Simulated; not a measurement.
# Scatterers in a Hf chain started as a strip of triangles

Which defect blocks the current most, and in which spin?

Calculated with an electronic-structure code; DFT LDA, plane waves, PAW; relaxation of a chain's period, in the first sound run; inputs show where later runs differ.

### 1. Starting point

The cell holds 2 atoms: 2 Hf. Its edges and angles: a = 9.000 Å, b = 7.500 Å, c = 3.425 Å, α = 90.0°, β = 90.0°, γ = 90.0°. Vacuum lies along a and b. The structure's axis is c.

### 2. Relaxing the period

Band widths follow the bond lengths, so the chain is relaxed first. The atoms and the third cell vector are free; the box across stays fixed as vacuum. Moments are seeded so that a magnetic state can form if it lies lower. A Fermi-Dirac smearing is set since the result may be a metal. The pressure printed is a third of the stress's trace over the whole box, vacuum included; only the stress along the axis is relaxed.

Input file input.yaml:

```yaml
crystal:
  lattice:
    - [9.0, 0.0, 0.0]
    - [0.0, 7.5, 0.0]
    - [0.0, 0.0, 3.42475]
  atoms:
    - { symbol: Hf, position: [0.337444444, 0.5, 0.0], spin: 1.0 }
    - { symbol: Hf, position: [0.662555556, 0.5, 0.5], spin: 1.0 }
magnetization:
  spin_polarized: true
kpoints:
  mp_grid: { grid: [1, 1, 24] }
scf:
  occupations: { method: fermi_dirac, width: 0.05 }
hamiltonian:
  xc: lda
relax:
  cell: { fix: [a, b, alpha, beta, gamma] }
  max_steps: 60
```

Launch:

```bash
$ dft run input.yaml --threads 4 --pin off --max-ram 8192MiB --backend cpu --events-out ev --progress --plain --runs-dir out
```

Numbers of over 12 decimals in the logs are rounded to 6 here.

The log of the run:

```text
Engine: dft, aarch64-unknown-linux-gnu
Pseudopotentials: kind: paw
Pseudopotential: Hf, paw, valence charge 26, recommended cutoff 420 eV (normal), Hf.paw
Functional definition: SPW92
  exchange = slater_x
  correlation = pw_c
Crystal: 2 atoms, lattice volume = 231.171 Å³
Basis set: ecut = 420 eV, 4517 PW (Γ)
Bands: 33, of which v1, the nominal top of the filled ones, is band 26 counted from 1 (25 counted from 0)
Symmetry: 8 space group operations
Space group: Pmma (ITA 51), of the structure as read, at distance tolerance 6.1e-5 Å
Magnetic group: BNS 51.289 (UNI 387), of the structure as read, at distance tolerance 6.1e-5 Å
k-points: 13 of 24
Non-local potential: Hf, projectors of the file, l = 0: 3, l = 1: 2, l = 2: 2, l = 3: 3
PAW form: soft (Blöchl's): semilocal exchange-correlation on the pseudo side does not see the compensation charge
PAW frozen core: Hf, regenerated for the run's functional, and the local potential with it (the file was generated under x = pbe(κ = 0.804, μ = 0.219515), c = pbe(β = 0.066725))
PAW one-centre angular grid: Hf, 590 points (default); XC on 64 Gauss nodes
Initial density: superposition of atomic densities (neutral atoms: chi_scale 0, normalization atom)
Starting moments: Σ|m| = 2 μB on 2 of 2 sites
Initial wavefunctions: pseudopotential atomic-orbital guess
Functional: x = slater, c = lda
SCF iter   1: F=—  HF=-30945.785779 eV  |F-HF|=—  |Δ(HF+E_count)|=         —  Δρ=1.24e-2 (↑1.24e-2 ↓1.08e-2)  dr2=5.06e0  dr2_m=2.49e-2  M=1.775 μB ∫|m|=1.775 μB  β_m=0.30  ethr=3.10e-3  ⟨swp⟩=5.7  Hψ=3059  notcnv=0
Mixer restart at iter 1: flushing history
preconditioner: auto → LDOS  [metal: Δε(μ)=0.002 eV  Ē_g=11.554 eV  σ=0.050 eV  W_gap=0.01  n_scr=32 (ndim 8)  ℏωp=14.7 eV  f_vac=0.558  D(μ)=9.17/eV (n_scr^D=78)]
spin=Collinear: LDOS preconditioning applied to the charge; magnetization (m = ρ↑ − ρ↓) channel mixes plain (no charge-response kernel on spin).
SCF iter   2: F=—  HF=-30945.165196 eV  |F-HF|=—  |Δ(HF+E_count)|=   6.21e-1  Δρ=8.40e-3 (↑8.40e-3 ↓7.65e-3)  dr2=2.23e0  dr2_m=9.88e-3  M=1.921 μB ∫|m|=1.921 μB  β_m=0.56  ethr=3.10e-3  ⟨swp⟩=2.4  Hψ=1343  notcnv=0  defer=2
SCF iter   3: F=—  HF=-30944.695397 eV  |F-HF|=—  |Δ(HF+E_count)|=   4.70e-1  Δρ=3.11e-3 (↑3.09e-3 ↓3.11e-3)  dr2=1.06e-1  dr2_m=1.78e-3  M=2.210 μB ∫|m|=2.210 μB  β_m=0.63  ethr=3.10e-3  ⟨swp⟩=2.5  Hψ=1191  notcnv=0  defer=2
SCF iter   4: F=—  HF=-30944.729626 eV  |F-HF|=—  |Δ(HF+E_count)|=         —  Δρ=2.49e-3 (↑2.45e-3 ↓2.49e-3)  dr2=2.22e-2  dr2_m=7.53e-3  M=2.604 μB ∫|m|=2.604 μB  β_m=0.63  ethr=2.03e-4  ⟨swp⟩=2.5  Hψ=1269  notcnv=0
Mixer restart at iter 4: flushing history
SCF iter   5: F=—  HF=-30944.739600 eV  |F-HF|=—  |Δ(HF+E_count)|=   9.97e-3  Δρ=1.61e-3 (↑1.61e-3 ↓1.59e-3)  dr2=7.91e-3  dr2_m=3.44e-3  M=2.745 μB ∫|m|=2.745 μB  β_m=0.81  ethr=4.27e-5  ⟨swp⟩=2.0  Hψ=1129  notcnv=0
SCF iter   6: F=—  HF=-30944.750877 eV  |F-HF|=—  |Δ(HF+E_count)|=   1.13e-2  Δρ=1.20e-3 (↑1.11e-3 ↓1.20e-3)  dr2=9.34e-3  dr2_m=2.22e-3  M=3.113 μB ∫|m|=3.113 μB  β_m=0.80  ethr=1.52e-5  ⟨swp⟩=2.1  Hψ=1440  notcnv=0
SCF iter   7: F=—  HF=-30944.752594 eV  |F-HF|=—  |Δ(HF+E_count)|=   1.72e-3  Δρ=8.24e-4 (↑6.88e-4 ↓8.24e-4)  dr2=4.18e-3  dr2_m=9.44e-4  M=3.303 μB ∫|m|=3.303 μB  β_m=0.90  ethr=1.52e-5  ⟨swp⟩=2.5  Hψ=1398  notcnv=0
SCF iter   8: F=—  HF=-30944.755034 eV  |F-HF|=—  |Δ(HF+E_count)|=   2.44e-3  Δρ=4.91e-4 (↑4.91e-4 ↓4.61e-4)  dr2=1.70e-3  dr2_m=2.14e-4  M=3.511 μB ∫|m|=3.511 μB  β_m=0.81  ethr=8.03e-6  ⟨swp⟩=2.5  Hψ=1615  notcnv=0
SCF iter   9: F=—  HF=-30944.754796 eV  |F-HF|=—  |Δ(HF+E_count)|=   2.37e-4  Δρ=2.60e-4 (↑2.60e-4 ↓2.42e-4)  dr2=2.64e-4  dr2_m=6.24e-5  M=3.643 μB ∫|m|=3.643 μB  β_m=0.71  ethr=3.26e-6  ⟨swp⟩=2.0  Hψ=1538  notcnv=0
SCF iter  10: F=—  HF=-30944.754816 eV  |F-HF|=—  |Δ(HF+E_count)|=   1.99e-5  Δρ=8.31e-5 (↑8.31e-5 ↓6.61e-5)  dr2=5.00e-5  dr2_m=3.76e-6  M=3.589 μB ∫|m|=3.589 μB  β_m=0.86  ethr=5.08e-7  ⟨swp⟩=2.0  Hψ=1515  notcnv=0
SCF iter  11: F=—  HF=-30944.754851 eV  |F-HF|=—  |Δ(HF+E_count)|=   3.42e-5  Δρ=3.15e-5 (↑3.15e-5 ↓2.90e-5)  dr2=5.54e-6  dr2_m=8.55e-7  M=3.597 μB ∫|m|=3.597 μB  β_m=0.93  ethr=9.62e-8  ⟨swp⟩=2.0  Hψ=988  notcnv=0
SCF iter  12: F=—  HF=-30944.754853 eV  |F-HF|=—  |Δ(HF+E_count)|=   2.43e-6  Δρ=1.00e-5 (↑9.07e-6 ↓1.00e-5)  dr2=4.69e-7  dr2_m=9.77e-8  M=3.602 μB ∫|m|=3.602 μB  β_m=0.96  ethr=1.07e-8  ⟨swp⟩=2.0  Hψ=1514  notcnv=0
SCF iter  13: F=—  HF=-30944.754853 eV  |F-HF|=—  |Δ(HF+E_count)|=   3.67e-7  Δρ=2.72e-6 (↑2.72e-6 ↓2.65e-6)  dr2=5.04e-8  dr2_m=6.08e-9  M=3.604 μB ∫|m|=3.604 μB  β_m=0.95  ethr=9.01e-10  ⟨swp⟩=2.0  Hψ=1546  notcnv=0
SCF iter  14: F=-30944.754853 eV  HF=-30944.754853 eV  |F-HF|=9.31e-10  |Δ(HF+E_count)|=   2.29e-8  Δρ=1.10e-6 (↑1.10e-6 ↓5.31e-7)  dr2=5.75e-9  dr2_m=4.80e-10  M=3.605 μB ∫|m|=3.605 μB  ethr=9.69e-11  ⟨swp⟩=2.1  Hψ=2830  notcnv=0
SCF 1 converged in 14 iterations: F = -30944.754853 eV  dr2 = 5.75e-9
  greatest PAW one-centre occupation: 0.999 electrons in one spin orbital (limit 2), on the Hf atom at site 1 (counted from 0), in its partial waves of l = 3
relax step   1: F+E_penalty+E_count = -30944.75485333 eV  Δ(F+E_penalty+E_count) = +0.000e0 eV  max|allowed force component| = 2.323e0 eV/Å  Δτ_max = 0.0000 Å  P = -3.877 GPa  Ω = 231.171 Å³  fix = [a, b, alpha, beta, gamma]  reactions: a -4.357, b -0.412 GPa  (14 SCF iters, dr2 threshold 1.00e-7 eV, accepted)
Crystal: 2 atoms, lattice volume = 224.338 Å³
Basis set: ecut = 420 eV, 4429 PW (Γ)
Initial density: handed on by an earlier stage of this run
Starting moments: Σ|m| = 2 μB on 2 of 2 sites; this step starts from the density that it was given
Initial wavefunctions: those handed on with the density
iter 1 solved again at ethr=1.99e-3 eV; its pass at ethr=3.10e-3 eV (dr2=1.04e0 eV) is discarded
SCF iter   1: F=—  HF=-30946.211460 eV  |F-HF|=—  |Δ(HF+E_count)|=         —  Δρ=1.52e-2 (↑1.52e-2 ↓1.45e-2)  dr2=1.05e0  dr2_m=3.89e-1  M=1.612 μB ∫|m|=1.613 μB  β_m=0.30  ethr=1.99e-3  ⟨swp⟩=1.0  Hψ=4384  notcnv=0
preconditioner: auto → LDOS  [metal: Δε(μ)=0.025 eV  Ē_g=11.770 eV  σ=0.050 eV  W_gap=0.13  n_scr=32 (ndim 8)  ℏωp=14.9 eV  f_vac=0.590  D(μ)=6.90/eV (n_scr^D=52)]
spin=Collinear: LDOS preconditioning applied to the charge; magnetization (m = ρ↑ − ρ↓) channel mixes plain (no charge-response kernel on spin).
SCF iter   2: F=—  HF=-30946.150947 eV  |F-HF|=—  |Δ(HF+E_count)|=   6.05e-2  Δρ=1.12e-2 (↑1.12e-2 ↓1.03e-2)  dr2=4.99e-1  dr2_m=2.05e-1  M=1.543 μB ∫|m|=1.543 μB  β_m=0.65  ethr=1.99e-3  ⟨swp⟩=2.0  Hψ=1035  notcnv=0
[...]
relax step   4: F+E_penalty+E_count = -30947.36790570 eV  Δ(F+E_penalty+E_count) = -3.477e-1 eV  max|allowed force component| = 1.544e-1 eV/Å  Δτ_max = 0.0136 Å  P = -1.178 GPa  Ω = 209.078 Å³  energy of the carried Pulay correction = +7.609e-4 eV  fix = [a, b, alpha, beta, gamma]  reactions: a +0.964, b -0.135 GPa  (12 SCF iters, dr2 threshold 2.00e-7 eV, accepted)
[...]
relax step   5: F+E_penalty+E_count = -30947.62665997 eV  Δ(F+E_penalty+E_count) = -2.588e-1 eV  max|allowed force component| = 5.830e-2 eV/Å  Δτ_max = 0.0233 Å  P = -0.713 GPa  Ω = 197.818 Å³  energy of the carried Pulay correction = +1.179e-3 eV  fix = [a, b, alpha, beta, gamma]  reactions: a +0.674, b -0.193 GPa  (12 SCF iters, dr2 threshold 2.00e-7 eV, accepted)
[...]
relax step   6: F+E_penalty+E_count = -30947.70602334 eV  Δ(F+E_penalty+E_count) = -7.936e-2 eV  max|allowed force component| = 9.868e-2 eV/Å  Δτ_max = 0.0130 Å  P = +0.344 GPa  Ω = 186.259 Å³  energy of the carried Pulay correction = +1.632e-3 eV  fix = [a, b, alpha, beta, gamma]  reactions: a +1.024, b -0.266 GPa  (12 SCF iters, dr2 threshold 2.00e-7 eV, accepted)
[...]
relax step   7: F+E_penalty+E_count = -30947.70697835 eV  Δ(F+E_penalty+E_count) = -9.550e-4 eV  max|allowed force component| = 5.664e-2 eV/Å  Δτ_max = 0.0044 Å  P = +0.166 GPa  Ω = 187.133 Å³  energy of the carried Pulay correction = +1.597e-3 eV  fix = [a, b, alpha, beta, gamma]  reactions: a +0.731, b -0.257 GPa  (9 SCF iters, dr2 threshold 2.00e-7 eV, accepted)
[...]
relax step   8: F+E_penalty+E_count = -30947.70715110 eV  Δ(F+E_penalty+E_count) = -1.728e-4 eV  max|allowed force component| = 3.706e-3 eV/Å  Δτ_max = 0.0025 Å  P = +0.195 GPa  Ω = 187.357 Å³  energy of the carried Pulay correction = +1.588e-3 eV  fix = [a, b, alpha, beta, gamma]  reactions: a +0.823, b -0.256 GPa  (8 SCF iters, dr2 threshold 2.00e-7 eV, accepted)
Initial wavefunctions: pseudopotential atomic-orbital guess (no wavefunctions were taken with the density)
iter 1 solved again at ethr=6.41e-8 eV; its pass at ethr=3.10e-3 eV (dr2=3.33e-5 eV) is discarded
SCF iter   1: F=—  HF=-30947.705821 eV  |F-HF|=—  |Δ(HF+E_count)|=         —  Δρ=4.41e-5 (↑4.41e-5 ↓4.41e-5)  dr2=1.67e-6  dr2_m=1.20e-10  M=-0.000 μB ∫|m|=0.000 μB  β_m=0.65  ethr=6.41e-8  ⟨swp⟩=3.9  Hψ=5684  notcnv=0
preconditioner: auto → LDOS  [metal: Δε(μ)=0.063 eV  Ē_g=11.396 eV  σ=0.050 eV  W_gap=0.28  n_scr=20 (ndim 8)  ℏωp=16.3 eV  f_vac=0.627  D(μ)=4.36/eV (n_scr^D=20)]
spin=Collinear: LDOS preconditioning applied to the charge; magnetization (m = ρ↑ − ρ↓) channel mixes plain (no charge-response kernel on spin).
SCF iter   2: F=—  HF=-30947.705816 eV  |F-HF|=—  |Δ(HF+E_count)|=   4.83e-6  Δρ=2.23e-5 (↑2.23e-5 ↓2.23e-5)  dr2=1.77e-6  dr2_m=8.06e-11  M=-0.000 μB ∫|m|=0.000 μB  β_m=0.38  ethr=3.21e-9  ⟨swp⟩=3.1  Hψ=1774  notcnv=0
SCF iter   3: F=—  HF=-30947.705814 eV  |F-HF|=—  |Δ(HF+E_count)|=   1.87e-6  Δρ=1.53e-5 (↑1.53e-5 ↓1.53e-5)  dr2=2.30e-7  dr2_m=7.38e-11  M=-0.000 μB ∫|m|=0.000 μB  β_m=0.51  ethr=3.21e-9  ⟨swp⟩=2.0  Hψ=1540  notcnv=0
SCF iter   4: F=—  HF=-30947.705814 eV  |F-HF|=—  |Δ(HF+E_count)|=   8.05e-8  Δρ=3.39e-6 (↑3.39e-6 ↓3.36e-6)  dr2=1.50e-8  dr2_m=4.28e-11  M=-0.000 μB ∫|m|=0.000 μB  β_m=0.61  ethr=4.42e-10  ⟨swp⟩=3.0  Hψ=1549  notcnv=0
SCF iter   5: F=—  HF=-30947.705814 eV  |F-HF|=—  |Δ(HF+E_count)|=   3.30e-9  Δρ=1.04e-6 (↑1.04e-6 ↓1.02e-6)  dr2=2.75e-9  dr2_m=2.63e-11  M=-0.000 μB ∫|m|=0.000 μB  β_m=0.69  ethr=2.88e-11  ⟨swp⟩=2.0  Hψ=1127  notcnv=0
SCF iter   6: F=—  HF=-30947.705814 eV  |F-HF|=—  |Δ(HF+E_count)|=   1.20e-9  Δρ=3.09e-7 (↑3.09e-7 ↓3.09e-7)  dr2=3.09e-10  dr2_m=1.33e-11  M=-0.000 μB ∫|m|=0.000 μB  β_m=0.83  ethr=5.29e-12  ⟨swp⟩=2.1  Hψ=1330  notcnv=0
SCF iter   7: F=—  HF=-30947.705814 eV  |F-HF|=—  |Δ(HF+E_count)|=  3.27e-10  Δρ=1.10e-7 (↑1.01e-7 ↓1.10e-7)  dr2=2.49e-11  dr2_m=5.76e-12  M=-0.000 μB ∫|m|=0.000 μB  β_m=0.92  ethr=1.00e-12  ⟨swp⟩=1.3  Hψ=866  notcnv=0
SCF iter   8: F=-30947.705814 eV  HF=-30947.705814 eV  |F-HF|=1.09e-11  |Δ(HF+E_count)|=  6.18e-11  Δρ=3.36e-8 (↑3.00e-8 ↓3.36e-8)  dr2=9.19e-13  dr2_m=1.41e-12  M=-0.000 μB ∫|m|=0.000 μB  ethr=1.00e-12  ⟨swp⟩=5.0  Hψ=4211  notcnv=0
the starting moments were not kept: the SCF closed with an absolute magnetisation of 1.7e-5 μB, where they sum to 2 μB in size (2 sites). That is at most 0.1 of that sum. Measured as dr2_m measures the in/out step, that magnetisation stands 1.2e-11 eV from none, at or under the dr2_threshold of 2.0e-11 eV: it is no larger than a step whose dr2_m would equal this threshold.
SCF 9 converged in 8 iterations: F = -30947.705814 eV  dr2 = 9.19e-13
relax step   9: F+E_penalty+E_count = -30947.70581394 eV  Δ(F+E_penalty+E_count) = +1.337e-3 eV  max|allowed force component| = 1.936e-3 eV/Å  Δτ_max = 0.0000 Å  P = +0.196 GPa  Ω = 187.357 Å³  fix = [a, b, alpha, beta, gamma]  reactions: a +0.828, b -0.257 GPa  stress off target by 1.82e-2 GPa on what of the cell is left free  SCF on the basis re-selected at this cell (its energy is not comparable with the rows above)  (8 SCF iters)
basis re-selected at this cell: Δ(F+E_penalty+E_count) = +1.337e-3 eV, ΔP = +0.001 GPa vs the last step (what re-selecting the basis moved, of the pressure what is left beyond the Pulay correction that the steps carried, after the strain that the cell walked since its last selection, with what the two solves' SCF thresholds leave and, on support functions, any second-order correction that the steps lacked; it is no measure of the basis error at this ecutwfc). The dense FFT grid was sized anew with the basis: this SCF ran on 64×54×20 points, the steps before it on 64×54×24, so part of this shift can come from that change (see relax.cell in the input reference). [rest of the remark cut]
SCF converged after 8 iterations
Magnetization: -0.0000 μB (26.0000 up, 26.0000 down)
Absolute magnetization: 0.0000 μB (∫|ρ↑−ρ↓|, with the PAW one-centre terms)
Spin contamination: 0.0000 ħ² per cell (⟨S²⟩ above its minimum at these occupations)
Per-site moments (μB) at R_I (Å): [(-2.4599096515263885e-6, 1.091250), (-2.4599096513859056e-6, 1.091250)]
Free energy (F): -30947.705814 eV
Harris-Foulkes:  -30947.705814 eV  (|F-HF|=1.09e-11)
Internal energy: -30947.672124 eV  (E = F + TS)
E sigma→0 (E₀):  -30947.688969 eV
Entropy (-TS):   -0.033690 eV (-16.845 meV/atom)
Fermi energy:    1.801094 eV
--- Per-component energies (eV) ---
  E_band       = -851.373636
  E_kinetic    = 859.200946
  E_local      = -25741.817426  (includes V_loc(G=0)·N_el)
  E_nonlocal   = -2464.729898
  E_hartree    = 12102.668548
  E_xc         = -594.197183
  E_vxc        = -531.763750  (∫ρ·V_xc dr)
  E_paw        = -13373.820825  (= ΣΔE_a)
  E_vpaw       = 2822.399315  (= ΣTr[D̂ρ^β])
  E_aug_tail   = -0.000003  (compensation charges beyond the density's cutoff)
  E_ewald      = -1739.890768
  E_core_change = 4.914485  (= ΣΔE_core)
  E_smearing   = -0.033690  (= −TS)
  E_closure    = -0.000000  (closes the sum)
  Σ components = -30947.705814   (vs F -30947.705814, Δ=0.00e0)
--- Forces (eV/Å), atoms counted from 1 ---
  atom   1  Hf     0.00193642     0.00000000     0.00000000
  atom   2  Hf    -0.00193642    -0.00000000    -0.00000000
  max |Σ_I F_I| component: 2.17e-19 eV/Å
--- Stress (GPa, compression-positive) ---
        0.828074       0.000000       0.000000
        0.000000      -0.257329       0.000000
        0.000000       0.000000       0.018213
  P = ⅓ Tr σ = 0.1963 GPa (1.963 kbar)
--- Relaxed structure (8 steps of the walk, 8 accepted, 1 SCFs on fresh bases) ---
  F+E_penalty+E_count = -30947.70581394 eV   max|allowed force component| = 1.936e-3 eV/Å   (the final SCF, on the basis selected at the relaxed cell)
  cell:  # Å, volume = 187.3567 Å³
    - [9.0, 0, 0]
    - [0, 7.5, 0]
    - [0, 0, 2.775654]
  atoms:
    - { symbol: Hf, position: [0.374878, 0.5, -5.4608110794500316e-18] }
    - { symbol: Hf, position: [0.625122, 0.5, 0.500000] }
```

Elapsed: 32 s, on 4 threads of Arm Neoverse V2, shared host; peak memory 0.59 GiB; 2 min of CPU time.

Relaxation path:

```csv
step,energy less that of the first step (eV),largest force component (eV/Å),pressure (GPa),volume (Å³)
1,0.0000,2.3234,-3.88,231.17
2,-1.4000,3.0038,-3.85,224.34
3,-2.2653,0.0984,-1.58,220.30
4,-2.6131,0.1544,-1.18,209.08
5,-2.8718,0.0583,-0.71,197.82
6,-2.9512,0.0987,0.34,186.26
7,-2.9521,0.0566,0.17,187.13
8,-2.9523,0.0037,0.20,187.36
9*,-2.9510,0.0019,0.20,187.36
```

Relaxation steps marked * repeat the geometry before them on a plane-wave basis chosen anew for their cell, so energy and pressure can jump there.

Forces are held to the 8 operations that the run works with; a distortion that breaks them can't arise in this run.

```csv
cell as run,before,after,change
c (Å),3.425,2.776,-19.0 %
```

The atoms that moved most (Å, along periodic axes as changes of fractional coordinates times the final cell, across vacuum about the mean position):

```csv
atom,dx,dy,dz,length
Hf1,0.337,0.000,0.000,0.337
Hf2,-0.337,0.000,0.000,0.337
```

Final coordinates:

```
Hf
1.0
     9.00000    0.00000    0.00000
     0.00000    7.50000    0.00000
     0.00000    0.00000    2.77565
Hf
2
Direct
  0.37488 0.50000 0.00000
  0.62512 0.50000 0.50000
```

This step gave:

```
energy at zero smearing    : -30947.6890 eV
cell length along the wire : 2.776 Å
```

The cell's length comes to 2.776 Å with no moment. That is -19 % against the start, more than a small adjustment.

[end of part 1 of 5]

[Logs are printed without paths, hosts, clocks, repeated set-up lines and the standing remarks that a program may print on its own settings, such as how far it seeks lower states.]

[Hosts, paths, dates, database ids (printed as entryN), source tags and the programs' standing remarks are cut or masked in the printed files.]
